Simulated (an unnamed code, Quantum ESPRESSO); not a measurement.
# 1T-ZrSe2, 1 layer: response to a perpendicular field, part 3 of 6

Aim: how 1T-ZrSe2, 1 layer screens a field along its normal, and what the field does to its bands.

Quantum ESPRESSO 7.5; plane-wave DFT, LDA, GBRV ultrasoft pseudopotentials; geometry and cross-check by the unnamed code with PAW datasets.

So far. Step 3 (SCF with pw.x: no field): The run needed 11 iterations to bring the estimated error under 1e-09 Ry; the largest force on any atom, held or free, is 0.53 eV/Å. Step 4 (Electrostatic potential): The vacuum is flat to 0.1 meV/Å, so its level is well defined. Inside the slab the curve depends on the local part of the pseudopotentials; only the vacuum level has a meaning of its own.

## (5) Band structure: no field

A bands run reads the converged density and follows the path given under K_POINTS.

f0.bands.in

```
&control
  prefix = 'f0.bands'
  outdir = './out'
  pseudo_dir = './pseudo'
  calculation = 'bands'
  tefield = .true.
  dipfield = .true.
/
&system
  ibrav = 0
  nat = 3
  ntyp = 2
  ecutwfc = 40
  ecutrho = 200
  occupations = 'smearing'
  smearing = 'fd'
  degauss = 0.004
  edir = 3
  emaxpos = 0.97
  eopreg = 0.04
  eamp = 0.0
  nbnd = 18
/
&electrons
  conv_thr = 1e-07
  mixing_beta = 0.4
  electron_maxstep = 120
  mixing_mode = 'local-TF'
/
ATOMIC_SPECIES
  Se  78.9710  se_lda_v1.uspp.F.UPF
  Zr  91.2240  zr_lda_v1.uspp.F.UPF
CELL_PARAMETERS angstrom
  3.79928189058860 0.00000000000000 -0.00000000000000
  -1.89964094529430 3.29027463338790 0.00000000000000
  -0.00000000000000 0.00000000000000 20.46334616620000
ATOMIC_POSITIONS crystal
  Se  0.666666666667 0.333333333333 0.422675902602
  Zr  0.000000000000 0.000000000000 0.500000076332
  Se  0.333333333333 0.666666666667 0.577324021066
K_POINTS crystal_b
4
  0.0000000000 0.0000000000 0.0000000000 14
  0.5000000000 0.0000000000 0.0000000000 14
  0.3333333333 0.3333333333 0.0000000000 14
  0.0000000000 0.0000000000 0.0000000000 1
```

On the command line:

```
cp -r out/f0.save out/f0.bands.save
cp out/f0.xml out/f0.bands.xml
OMP_NUM_THREADS=1 mpirun -n 4 pw.x -nk 4 -in f0.bands.in > f0.bands.out
```

The program printed:

```text
[banner, memory and clock lines left out]
Program PWSCF v.7.5 starts

          URL

     Presently no symmetry can be used with electric field

     Atomic positions and unit cell read from directory:
     ./out/f0.bands.save/

     G-vector sticks info

     bravais-lattice index     =            0
     lattice parameter (alat)  =       7.1796  a.u.
     unit-cell volume          =    1726.2628 (a.u.)^3
     number of atoms/cell      =            3
     number of atomic types    =            2
     number of electrons       =        24.00
     number of Kohn-Sham states=           18
     kinetic-energy cutoff     =      40.0000  Ry
     charge density cutoff     =     200.0000  Ry
     Exchange-correlation= SLA  PZ   NOGX NOGC
                           (   1   1   0   0   0   0   0)

     celldm(1)=   7.179602  celldm(2)=   0.000000  celldm(3)=   0.000000
     celldm(4)=   0.000000  celldm(5)=   0.000000  celldm(6)=   0.000000

     crystal axes: (cart. coord. in units of alat)
               a(1) = (   1.000000   0.000000  -0.000000 )
               a(2) = (  -0.500000   0.866025   0.000000 )
               a(3) = (  -0.000000   0.000000   5.386109 )

     reciprocal axes: (cart. coord. in units 2 pi/alat)
               b(1) = (  1.000000  0.577350  0.000000 )
               b(2) = ( -0.000000  1.154701 -0.000000 )
               b(3) = (  0.000000  0.000000  0.185663 )

     PseudoPot. # 1 for Se read from file:
     ./pseudo/se_lda_v1.uspp.F.UPF
     Pseudo is Ultrasoft + core correction, Zval =  6.0
     Generated by new atomic code, or converted to UPF format
     Using radial grid of  877 points,  6 beta functions with:
                l(1) =   0
                l(2) =   0
                l(3) =   1
                l(4) =   1
                l(5) =   2
                l(6) =   2
     Q(r) pseudized with  8 coefficients,  rinner =    1.300   1.300   1.300
                                                       1.300   1.300

     PseudoPot. # 2 for Zr read from file:
     ./pseudo/zr_lda_v1.uspp.F.UPF
     Pseudo is Ultrasoft + core correction, Zval = 12.0
     Generated by new atomic code, or converted to UPF format
     Using radial grid of  887 points,  6 beta functions with:
                l(1) =   0
                l(2) =   0
                l(3) =   1
                l(4) =   1
                l(5) =   2
                l(6) =   2
     Q(r) pseudized with  6 coefficients,  rinner =    1.200   1.200   1.200
                                                       1.200   1.200

     atomic species   valence    mass     pseudopotential
     Se                6.00    78.97100     Se( 1.00)
     Zr               12.00    91.22400     Zr( 1.00)

     No symmetry found

   Cartesian axes

     site n.     atom                  positions (alat units)
         1        Se     tau(   1) = (   0.5000000   0.2886751   2.2765785  )
         2        Zr     tau(   2) = (   0.0000000   0.0000000   2.6930549  )
         3        Se     tau(   3) = (  -0.0000000   0.5773503   3.1095301  )

     number of k points=    43  Fermi-Dirac smearing, width (Ry)=  0.0040
                       cart. coord. in units 2pi/alat
        k(    1) = (   0.0000000   0.0000000   0.0000000), wk =   0.0465116
        k(    2) = (   0.0357143   0.0206197   0.0000000), wk =   0.0465116
        k(    3) = (   0.0714286   0.0412393   0.0000000), wk =   0.0465116
        k(    4) = (   0.1071429   0.0618590   0.0000000), wk =   0.0465116
        k(    5) = (   0.1428571   0.0824786   0.0000000), wk =   0.0465116
        k(    6) = (   0.1785714   0.1030983   0.0000000), wk =   0.0465116
        k(    7) = (   0.2142857   0.1237179   0.0000000), wk =   0.0465116
        k(    8) = (   0.2500000   0.1443376   0.0000000), wk =   0.0465116
        k(    9) = (   0.2857143   0.1649572   0.0000000), wk =   0.0465116
        k(   10) = (   0.3214286   0.1855769   0.0000000), wk =   0.0465116
        k(   11) = (   0.3571429   0.2061965   0.0000000), wk =   0.0465116
        k(   12) = (   0.3928571   0.2268162   0.0000000), wk =   0.0465116
        k(   13) = (   0.4285714   0.2474358   0.0000000), wk =   0.0465116
        k(   14) = (   0.4642857   0.2680555   0.0000000), wk =   0.0465116
        k(   15) = (   0.5000000   0.2886751   0.0000000), wk =   0.0465116
        k(   16) = (   0.4880952   0.3092948   0.0000000), wk =   0.0465116
        k(   17) = (   0.4761905   0.3299144   0.0000000), wk =   0.0465116
        k(   18) = (   0.4642857   0.3505341   0.0000000), wk =   0.0465116
        k(   19) = (   0.4523810   0.3711537   0.0000000), wk =   0.0465116
        k(   20) = (   0.4404762   0.3917734   0.0000000), wk =   0.0465116
        k(   21) = (   0.4285714   0.4123930   0.0000000), wk =   0.0465116
        k(   22) = (   0.4166667   0.4330127   0.0000000), wk =   0.0465116
        k(   23) = (   0.4047619   0.4536324   0.0000000), wk =   0.0465116
        k(   24) = (   0.3928571   0.4742520   0.0000000), wk =   0.0465116
        k(   25) = (   0.3809524   0.4948717   0.0000000), wk =   0.0465116
        k(   26) = (   0.3690476   0.5154913   0.0000000), wk =   0.0465116
        k(   27) = (   0.3571429   0.5361110   0.0000000), wk =   0.0465116
        k(   28) = (   0.3452381   0.5567306   0.0000000), wk =   0.0465116
        k(   29) = (   0.3333333   0.5773503   0.0000000), wk =   0.0465116
        k(   30) = (   0.3095238   0.5361110   0.0000000), wk =   0.0465116
        k(   31) = (   0.2857143   0.4948717   0.0000000), wk =   0.0465116
        k(   32) = (   0.2619048   0.4536324   0.0000000), wk =   0.0465116
        k(   33) = (   0.2380952   0.4123930   0.0000000), wk =   0.0465116
        k(   34) = (   0.2142857   0.3711537   0.0000000), wk =   0.0465116
        k(   35) = (   0.1904762   0.3299144   0.0000000), wk =   0.0465116
        k(   36) = (   0.1666667   0.2886751   0.0000000), wk =   0.0465116
        k(   37) = (   0.1428571   0.2474358   0.0000000), wk =   0.0465116
        k(   38) = (   0.1190476   0.2061965   0.0000000), wk =   0.0465116
        k(   39) = (   0.0952381   0.1649572   0.0000000), wk =   0.0465116
        k(   40) = (   0.0714286   0.1237179   0.0000000), wk =   0.0465116
        k(   41) = (   0.0476190   0.0824786   0.0000000), wk =   0.0465116
        k(   42) = (   0.0238095   0.0412393   0.0000000), wk =   0.0465116
        k(   43) = (   0.0000000   0.0000000   0.0000000), wk =   0.0465116

     Dense  grid:    82261 G-vectors     FFT dimensions: (  36,  36, 180)

     Smooth grid:    59033 G-vectors     FFT dimensions: (  30,  30, 160)

     The potential is recalculated from file :
     ./out/f0.bands.save/charge-density

[...]
2.4680   4.0688

          k = 0.3214 0.1856 0.0000 (  7390 PWs)   bands (ev):

   -51.2835 -29.4036 -29.3458 -29.3019 -14.2794 -13.9946  -5.7351  -5.2054
    -4.6739  -4.2918  -3.0480  -3.0345  -1.3541   0.3611   0.6230   2.1157
     2.5353   3.9879

          k = 0.3571 0.2062 0.0000 (  7380 PWs)   bands (ev):

   -51.2824 -29.4203 -29.3418 -29.3056 -14.2139 -13.9527  -5.9480  -5.2295
    -4.5742  -4.3162  -3.2151  -3.0447  -1.4195   0.4254   0.7092   2.4209
     2.6058   3.8104

          k = 0.3929 0.2268 0.0000 (  7374 PWs)   bands (ev):

   -51.2814 -29.4342 -29.3385 -29.3087 -14.1750 -13.8989  -6.1499  -5.2149
    -4.4902  -4.3443  -3.3486  -3.0405  -1.4721   0.4759   0.7838   2.6701
     2.7316   3.6322

          k = 0.4286 0.2474 0.0000 (  7390 PWs)   bands (ev):

   -51.2807 -29.4447 -29.3359 -29.3110 -14.1549 -13.8473  -6.3092  -5.1742
    -4.4612  -4.3693  -3.4240  -3.0309  -1.5120   0.5135   0.8410   2.7210
     3.0067   3.4989

          k = 0.4643 0.2681 0.0000 (  7388 PWs)   bands (ev):

   -51.2803 -29.4512 -29.3343 -29.3125 -14.1456 -13.8111  -6.4099  -5.1295
    -4.4767  -4.3862  -3.4481  -3.0226  -1.5376   0.5372   0.8765   2.7534
     3.1930   3.4207

          k = 0.5000 0.2887 0.0000 (  7408 PWs)   bands (ev):

   -51.2801 -29.4534 -29.3338 -29.3130 -14.1429 -13.7983  -6.4443  -5.1092
    -4.4908  -4.3922  -3.4509  -3.0194  -1.5465   0.5453   0.8884   2.7645
     3.2603   3.3870

          k = 0.4881 0.3093 0.0000 (  7398 PWs)   bands (ev):

   -51.2801 -29.4530 -29.3337 -29.3136 -14.1408 -13.7989  -6.4381  -5.1134
    -4.4882  -4.3914  -3.4508  -3.0564  -1.5168   0.5439   0.8826   2.7272
     3.2567   3.4305

          k = 0.4762 0.3299 0.0000 (  7388 PWs)   bands (ev):

   -51.2801 -29.4520 -29.3336 -29.3156 -14.1346 -13.8008  -6.4196  -5.1256
    -4.4803  -4.3886  -3.4511  -3.1586  -1.4364   0.5400   0.8652   2.6372
     3.2458   3.5398

          k = 0.4643 0.3505 0.0000 (  7382 PWs)   bands (ev):

   -51.2800 -29.4503 -29.3333 -29.3187 -14.1244 -13.8039  -6.3891  -5.1452
    -4.4678  -4.3831  -3.4536  -3.3067  -1.3229   0.5350   0.8367   2.5268
     3.2271   3.6850

          k = 0.4524 0.3712 0.0000 (  7380 PWs)   bands (ev):

   -51.2799 -29.4480 -29.3330 -29.3230 -14.1106 -13.8082  -6.3466  -5.1707
    -4.4521  -4.3741  -3.4822  -3.4605  -1.1922   0.5301   0.7976   2.4140
     3.1998   3.8510

          k = 0.4405 0.3918 0.0000 (  7382 PWs)   bands (ev):

   -51.2798 -29.4451 -29.3326 -29.3284 -14.0934 -13.8136  -6.2927  -5.2007
    -4.4359  -4.3608  -3.6701  -3.4743  -1.0547   0.5267   0.7490   2.3089
     3.1633   4.0316

          k = 0.4286 0.4124 0.0000 (  7372 PWs)   bands (ev):

   -51.2796 -29.4415 -29.3347 -29.3321 -14.0735 -13.8202  -6.2278  -5.2332
    -4.4254  -4.3426  -3.8562  -3.4972  -0.9167   0.5251   0.6923   2.2180
     3.1166   4.2238

          k = 0.4167 0.4330 0.0000 (  7392 PWs)   bands (ev):

   -51.2795 -29.4374 -29.3418 -29.3316 -14.0513 -13.8279  -6.1525  -5.2663
    -4.4369  -4.3191  -4.0188  -3.5305  -0.7820   0.5246   0.6297   2.1466
     3.0589   4.4260

          k = 0.4048 0.4536 0.0000 (  7384 PWs)   bands (ev):

   -51.2793 -29.4328 -29.3494 -29.3311 -14.0277 -13.8364  -6.0675  -5.2983
    -4.5043  -4.2902  -4.1207  -3.5746  -0.6530   0.5230   0.5638   2.0990
     2.9899   4.6365

          k = 0.3929 0.4743 0.0000 (  7384 PWs)   bands (ev):

   -51.2791 -29.4277 -29.3575 -29.3306 -14.0033 -13.8459  -5.9737  -5.3276
    -4.6376  -4.2560  -4.1496  -3.6289  -0.5319   0.4982   0.5180   2.0789
     2.9095   4.8538

          k = 0.3810 0.4949 0.0000 (  7391 PWs)   bands (ev):

   -51.2790 -29.4222 -29.3658 -29.3301 -13.9791 -13.8561  -5.8718  -5.3530
    -4.8007  -4.2166  -4.1401  -3.6920  -0.4218   0.4378   0.5069   2.0883
     2.8184   5.0675

          k = 0.3690 0.5155 0.0000 (  7403 PWs)   bands (ev):

   -51.2789 -29.4163 -29.3740 -29.3297 -13.9559 -13.8670  -5.7628  -5.3736
    -4.9674  -4.1724  -4.1177  -3.7616  -0.3276   0.3892   0.4883   2.1269
     2.7180   5.1554

          k = 0.3571 0.5361 0.0000 (  7395 PWs)   bands (ev):

   -51.2788 -29.4101 -29.3821 -29.3293 -13.9347 -13.8784  -5.6480  -5.3887
    -5.1268  -4.1247  -4.0930  -3.8340  -0.2562   0.3612   0.4619   2.1925
     2.6105   5.2061

          k = 0.3452 0.5567 0.0000 (  7399 PWs)   bands (ev):

   -51.2787 -29.4036 -29.3898 -29.3291 -13.9164 -13.8901  -5.5283  -5.3983
    -5.2738  -4.0778  -4.0714  -3.9022  -0.2142   0.3614   0.4287   2.2808
     2.4987   5.2285

          k = 0.3333 0.5774 0.0000 (  7389 PWs)   bands (ev):

   -51.2787 -29.3969 -29.3969 -29.3291 -13.9021 -13.9021  -5.4078  -5.4025
    -5.4025  -4.0563  -4.0563  -3.9388  -0.2017   0.3902   0.3902   2.3861
     2.3861   5.2338

          k = 0.3095 0.5361 0.0000 (  7391 PWs)   bands (ev):

   -51.2788 -29.4088 -29.3832 -29.3294 -13.9262 -13.8888  -5.6128  -5.3976
    -5.1539  -4.1531  -4.0556  -3.8410  -0.2303   0.3029   0.4950   2.1736
     2.6216   5.2251

          k = 0.2857 0.4949 0.0000 (  7383 PWs)   bands (ev):

   -51.2791 -29.4164 -29.3693 -29.3305 -13.9496 -13.9006  -5.7376  -5.3834
    -4.9065  -4.2458  -4.1035  -3.6856  -0.2798   0.2090   0.5993   2.0000
     2.8379   5.2157

          k = 0.2619 0.4536 0.0000 (  7387 PWs)   bands (ev):

   -51.2797 -29.4190 -29.3558 -29.3323 -13.9713 -13.9409  -5.7741  -5.3720
    -4.6795  -4.2766  -4.1988  -3.5088  -0.3365   0.1130   0.6760   1.8740
     2.9604   5.1836

          k = 0.2381 0.4124 0.0000 (  7363 PWs)   bands (ev):

   -51.2806 -29.4162 -29.3441 -29.3337 -14.0100 -13.9906  -5.7229  -5.3697
    -4.5161  -4.3025  -4.2291  -3.3176  -0.4082   0.0175   0.7362   1.7802
     2.9259   5.0952

          k = 0.2143 0.3712 0.0000 (  7347 PWs)   bands (ev):

   -51.2818 -29.4080 -29.3419 -29.3274 -14.1045 -14.0072  -5.5932  -5.3698
    -4.5749  -4.2496  -4.1051  -3.1207  -0.4921  -0.0746   0.7828   1.7094
     2.7378   4.9144

          k = 0.1905 0.3299 0.0000 (  7361 PWs)   bands (ev):

   -51.2831 -29.3949 -29.3458 -29.3168 -14.2184 -14.0211  -5.4150  -5.3576
    -4.7231  -4.1443  -3.9181  -2.9314  -0.5710  -0.1587   0.7840   1.6865
     2.4580   4.6401

          k = 0.1667 0.2887 0.0000 (  7345 PWs)   bands (ev):

   -51.2846 -29.3779 -29.3508 -29.3068 -14.3439 -14.0323  -5.3199  -5.2959
    -4.7697  -4.0670  -3.6832  -2.7690  -0.6290  -0.2300   0.7077   1.7417
     2.1543   4.3382

          k = 0.1429 0.2474 0.0000 (  7361 PWs)   bands (ev):

   -51.2862 -29.3583 -29.3562 -29.2980 -14.4729 -14.0413  -5.3709  -5.2482
    -4.6014  -3.9881  -3.4139  -2.6575  -0.6620  -0.2897   0.5660   1.8629
     1.8867   4.0325

          k = 0.1190 0.2062 0.0000 (  7379 PWs)   bands (ev):

   -51.2877 -29.3615 -29.3376 -29.2905 -14.5971 -14.0483  -5.5278  -5.1398
    -4.4245  -3.8023  -3.1226  -2.6174  -0.6770  -0.3531   0.3910   1.7140
     2.0154   3.7228

          k = 0.0952 0.1650 0.0000 (  7395 PWs)   bands (ev):

   -51.2891 -29.3665 -29.3174 -29.2845 -14.7092 -14.0537  -5.6858  -4.9975
    -4.3762  -3.4431  -2.8248  -2.6540  -0.6863  -0.4457   0.2032   1.6846
     2.1707   3.3977

          k = 0.0714 0.1237 0.0000 (  7395 PWs)   bands (ev):

   -51.2903 -29.3708 -29.2997 -29.2797 -14.8031 -14.0577  -5.8211  -4.8302
    -4.3933  -2.9960  -2.7716  -2.5202  -0.7046  -0.5776   0.0126   1.8091
     2.3080   3.0589

          k = 0.0476 0.0825 0.0000 (  7393 PWs)   bands (ev):

   -51.2913 -29.3741 -29.2857 -29.2764 -14.8737 -14.0605  -5.9234  -4.6572
    -4.4239  -2.9152  -2.5382  -2.2550  -0.7523  -0.7295  -0.1661   2.0511
     2.4128   2.7454

          k = 0.0238 0.0412 0.0000 (  7389 PWs)   bands (ev):

   -51.2918 -29.3762 -29.2768 -29.2744 -14.9176 -14.0622  -5.9869  -4.5147
    -4.4477  -3.0481  -2.1473  -2.0525  -0.8619  -0.8477  -0.2954   2.3391
     2.4720   2.5262

          k = 0.0000 0.0000 0.0000 (  7367 PWs)   bands (ev):

   -51.2920 -29.3769 -29.2737 -29.2737 -14.9324 -14.0628  -6.0083  -4.4565
    -4.4565  -3.1045  -1.9720  -1.9720  -0.9183  -0.9183  -0.3396   2.4323
     2.5058   2.5058

     XML data file, pseudopotentials, collected wavefunctions

[key lines of the parts left out:]
Dipole field          0.0000 Ry au,
```

Band numbers count within the set of bands kept for display. Electronic bands along the path, in eV, zero at the highest filled level of the SCF mesh; v1 is the highest filled band, c1 the lowest empty one:

```
  point     v4     v3     v2     v1    c1    c2    c3    c4
      Γ  -2.48  -1.13   0.00   0.00  1.05  1.05  1.63  4.40
halfway  -2.51  -2.31  -0.96  -0.78  0.79  2.15  2.40  3.62
      M  -2.52  -2.42  -1.48  -1.05  0.43  2.52  2.86  4.74
halfway  -2.46  -2.35  -2.05  -1.56  1.19  2.50  2.60  4.12
      K  -3.43  -2.08  -2.08  -1.97  1.77  2.36  2.36  4.36
halfway  -2.80  -2.09  -1.71  -0.80  1.34  1.74  2.68  3.71
      Γ  -2.48  -1.13   0.00   0.00  1.05  1.05  1.63  4.40
```

Along this path the valence top lies at Γ and the conduction bottom at M.

## (6) Self-consistent run: field 0.1 V/Å

eamp is the field in Hartree atomic units (1 a.u. = 51.42 V/Å). With dipfield on, it is the field in the vacuum beside an isolated sheet. The run starts from the density of the one before.

f1.in

```
&control
  prefix = 'f1'
  outdir = './out'
  pseudo_dir = './pseudo'
  calculation = 'scf'
  tprnfor = .true.
  tefield = .true.
  dipfield = .true.
/
&system
  ibrav = 0
  nat = 3
  ntyp = 2
  ecutwfc = 40
  ecutrho = 200
  occupations = 'smearing'
  smearing = 'fd'
  degauss = 0.004
  edir = 3
  emaxpos = 0.97
  eopreg = 0.04
  eamp = 0.00194469
/
&electrons
  conv_thr = 1e-09
  mixing_beta = 0.4
  electron_maxstep = 120
  mixing_mode = 'plain'
  startingpot = 'file'
/
ATOMIC_SPECIES
  Se  78.9710  se_lda_v1.uspp.F.UPF
  Zr  91.2240  zr_lda_v1.uspp.F.UPF
CELL_PARAMETERS angstrom
  3.79928189058860 0.00000000000000 -0.00000000000000
  -1.89964094529430 3.29027463338790 0.00000000000000
  -0.00000000000000 0.00000000000000 20.46334616620000
ATOMIC_POSITIONS crystal
  Se  0.666666666667 0.333333333333 0.422675902602
  Zr  0.000000000000 0.000000000000 0.500000076332
  Se  0.333333333333 0.666666666667 0.577324021066
K_POINTS automatic
  12 12 1 0 0 0
```

On the command line:

```
cp -r out/f0.save out/f1.save
OMP_NUM_THREADS=1 mpirun -n 4 pw.x -nk 4 -in f1.in > f1.out
```

The program printed:

```text
[banner, memory and clock lines left out]
Program PWSCF v.7.5 starts
[...]
number of electrons       =        24.00
     number of Kohn-Sham states=           16
     kinetic-energy cutoff     =      40.0000  Ry
     charge density cutoff     =     200.0000  Ry
[...]
number of k points=    74  Fermi-Dirac smearing, width (Ry)=  0.0040
[...]
Dense  grid:    82261 G-vectors     FFT dimensions: (  36,  36, 180)
[...]
The initial density is read from file :
[...]
negative rho (up, down):  6.097E-02 0.000E+00
[...]
Starting wfcs are   21 randomized atomic wfcs
[...]
negative rho (up, down):  6.098E-02 0.000E+00
[...]
estimated scf accuracy    <       0.00981649 Ry
[...]
negative rho (up, down):  6.098E-02 0.000E+00
[...]
estimated scf accuracy    <       0.08134899 Ry
[...]
negative rho (up, down):  6.098E-02 0.000E+00
[...]
estimated scf accuracy    <       0.00012283 Ry
[...]
negative rho (up, down):  6.098E-02 0.000E+00
[...]
estimated scf accuracy    <       0.00000832 Ry
[...]
negative rho (up, down):  6.097E-02 0.000E+00
[...]
estimated scf accuracy    <       0.00000026 Ry
[...]
negative rho (up, down):  6.097E-02 0.000E+00
[...]
estimated scf accuracy    <       0.00000013 Ry
[...]
negative rho (up, down):  6.097E-02 0.000E+00
[...]
estimated scf accuracy    <       0.00000005 Ry
[...]
negative rho (up, down):  6.097E-02 0.000E+00
[...]
estimated scf accuracy    <          3.5E-09 Ry
[...]
negative rho (up, down):  6.097E-02 0.000E+00
[...]
estimated scf accuracy    <          3.3E-09 Ry
[...]
negative rho (up, down):  6.097E-02 0.000E+00
[...]
estimated scf accuracy    <          1.1E-09 Ry
[...]
negative rho (up, down):  6.097E-02 0.000E+00
[...]
Computed dipole along edir(3) :
        Dipole                0.0683 Ry au,          0.1735 Debye
        Dipole field          0.0005 Ry au,
        E field amplitude [Ha a.u.]:  1.9447E-03
        Potential amp.        0.1075 Ry
        Total length         37.1233 bohr
[...]
the Fermi energy is    -1.7738 ev
!    total energy              =    -185.95203246 Ry
     estimated scf accuracy    <          1.3E-11 Ry
     smearing contrib. (-TS)   =      -0.00003996 Ry
     internal energy E=F+TS    =    -185.95199250 Ry
[...]
one-electron contribution =    -674.61969555 Ry
     hartree contribution      =     337.56273163 Ry
     xc contribution           =     -76.22012010 Ry
     ewald contribution        =     227.32532309 Ry
     electric field correction =      -0.00023157 Ry
     convergence has been achieved in  11 iterations
     negative rho (up, down):  6.097E-02 0.000E+00
[...]
Total force =     0.029412     Total SCF correction =     0.000017
[...]
```

This step gave:

- free energy: -2530.0063 eV
- energy at zero smearing: -2530.0060 eV
- Fermi energy: -1.774 eV
- dipole along the normal: 0.03612 e·Å
- valence top, on the run's zero: -1.957 eV
- conduction bottom, on the run's zero: -1.532 eV
- gap by band count: 0.4257 eV

The dipole goes from 0.0000 to 0.0361 e Å, 0.3612 e Å per V/Å.

## (7) Potential by pp.x

f1.pot.in

```
&inputpp
  prefix = 'f1'
  outdir = './out'
  filplot = 'f1.pot.dat'
  plot_num = 11
/
```

On the command line:

```
OMP_NUM_THREADS=1 mpirun -n 4 pp.x -in f1.pot.in > f1.pot.out
```

Numbers from this step:

```
slope of the potential above                                          : 0.1000 eV/Å
upper vacuum line continued to the top atoms, over the valence top    : 5.737 eV
slope of the potential below                                          : 0.09998 eV/Å
lower vacuum line continued to the bottom atoms, over the valence top : 5.943 eV
```

The slope in the vacuum is 0.100 eV/Å for an applied 0.10 V/Å, as it should be.

(Part 3 of 6 ends here.)

[Logs are printed without paths, hosts, clocks, repeated set-up lines and the standing remarks that a program may print on its own settings, such as how far it seeks lower states.]

[Hosts, paths, dates, database ids (printed as entryN), source tags and the programs' standing remarks are cut or masked in the printed files.]

[Maps of the electrostatic potential energy from the unnamed code leave out the sawtooth potential of an applied field or a dipole correction, so their vacuum need not be flat; planar profiles and work functions include it.]
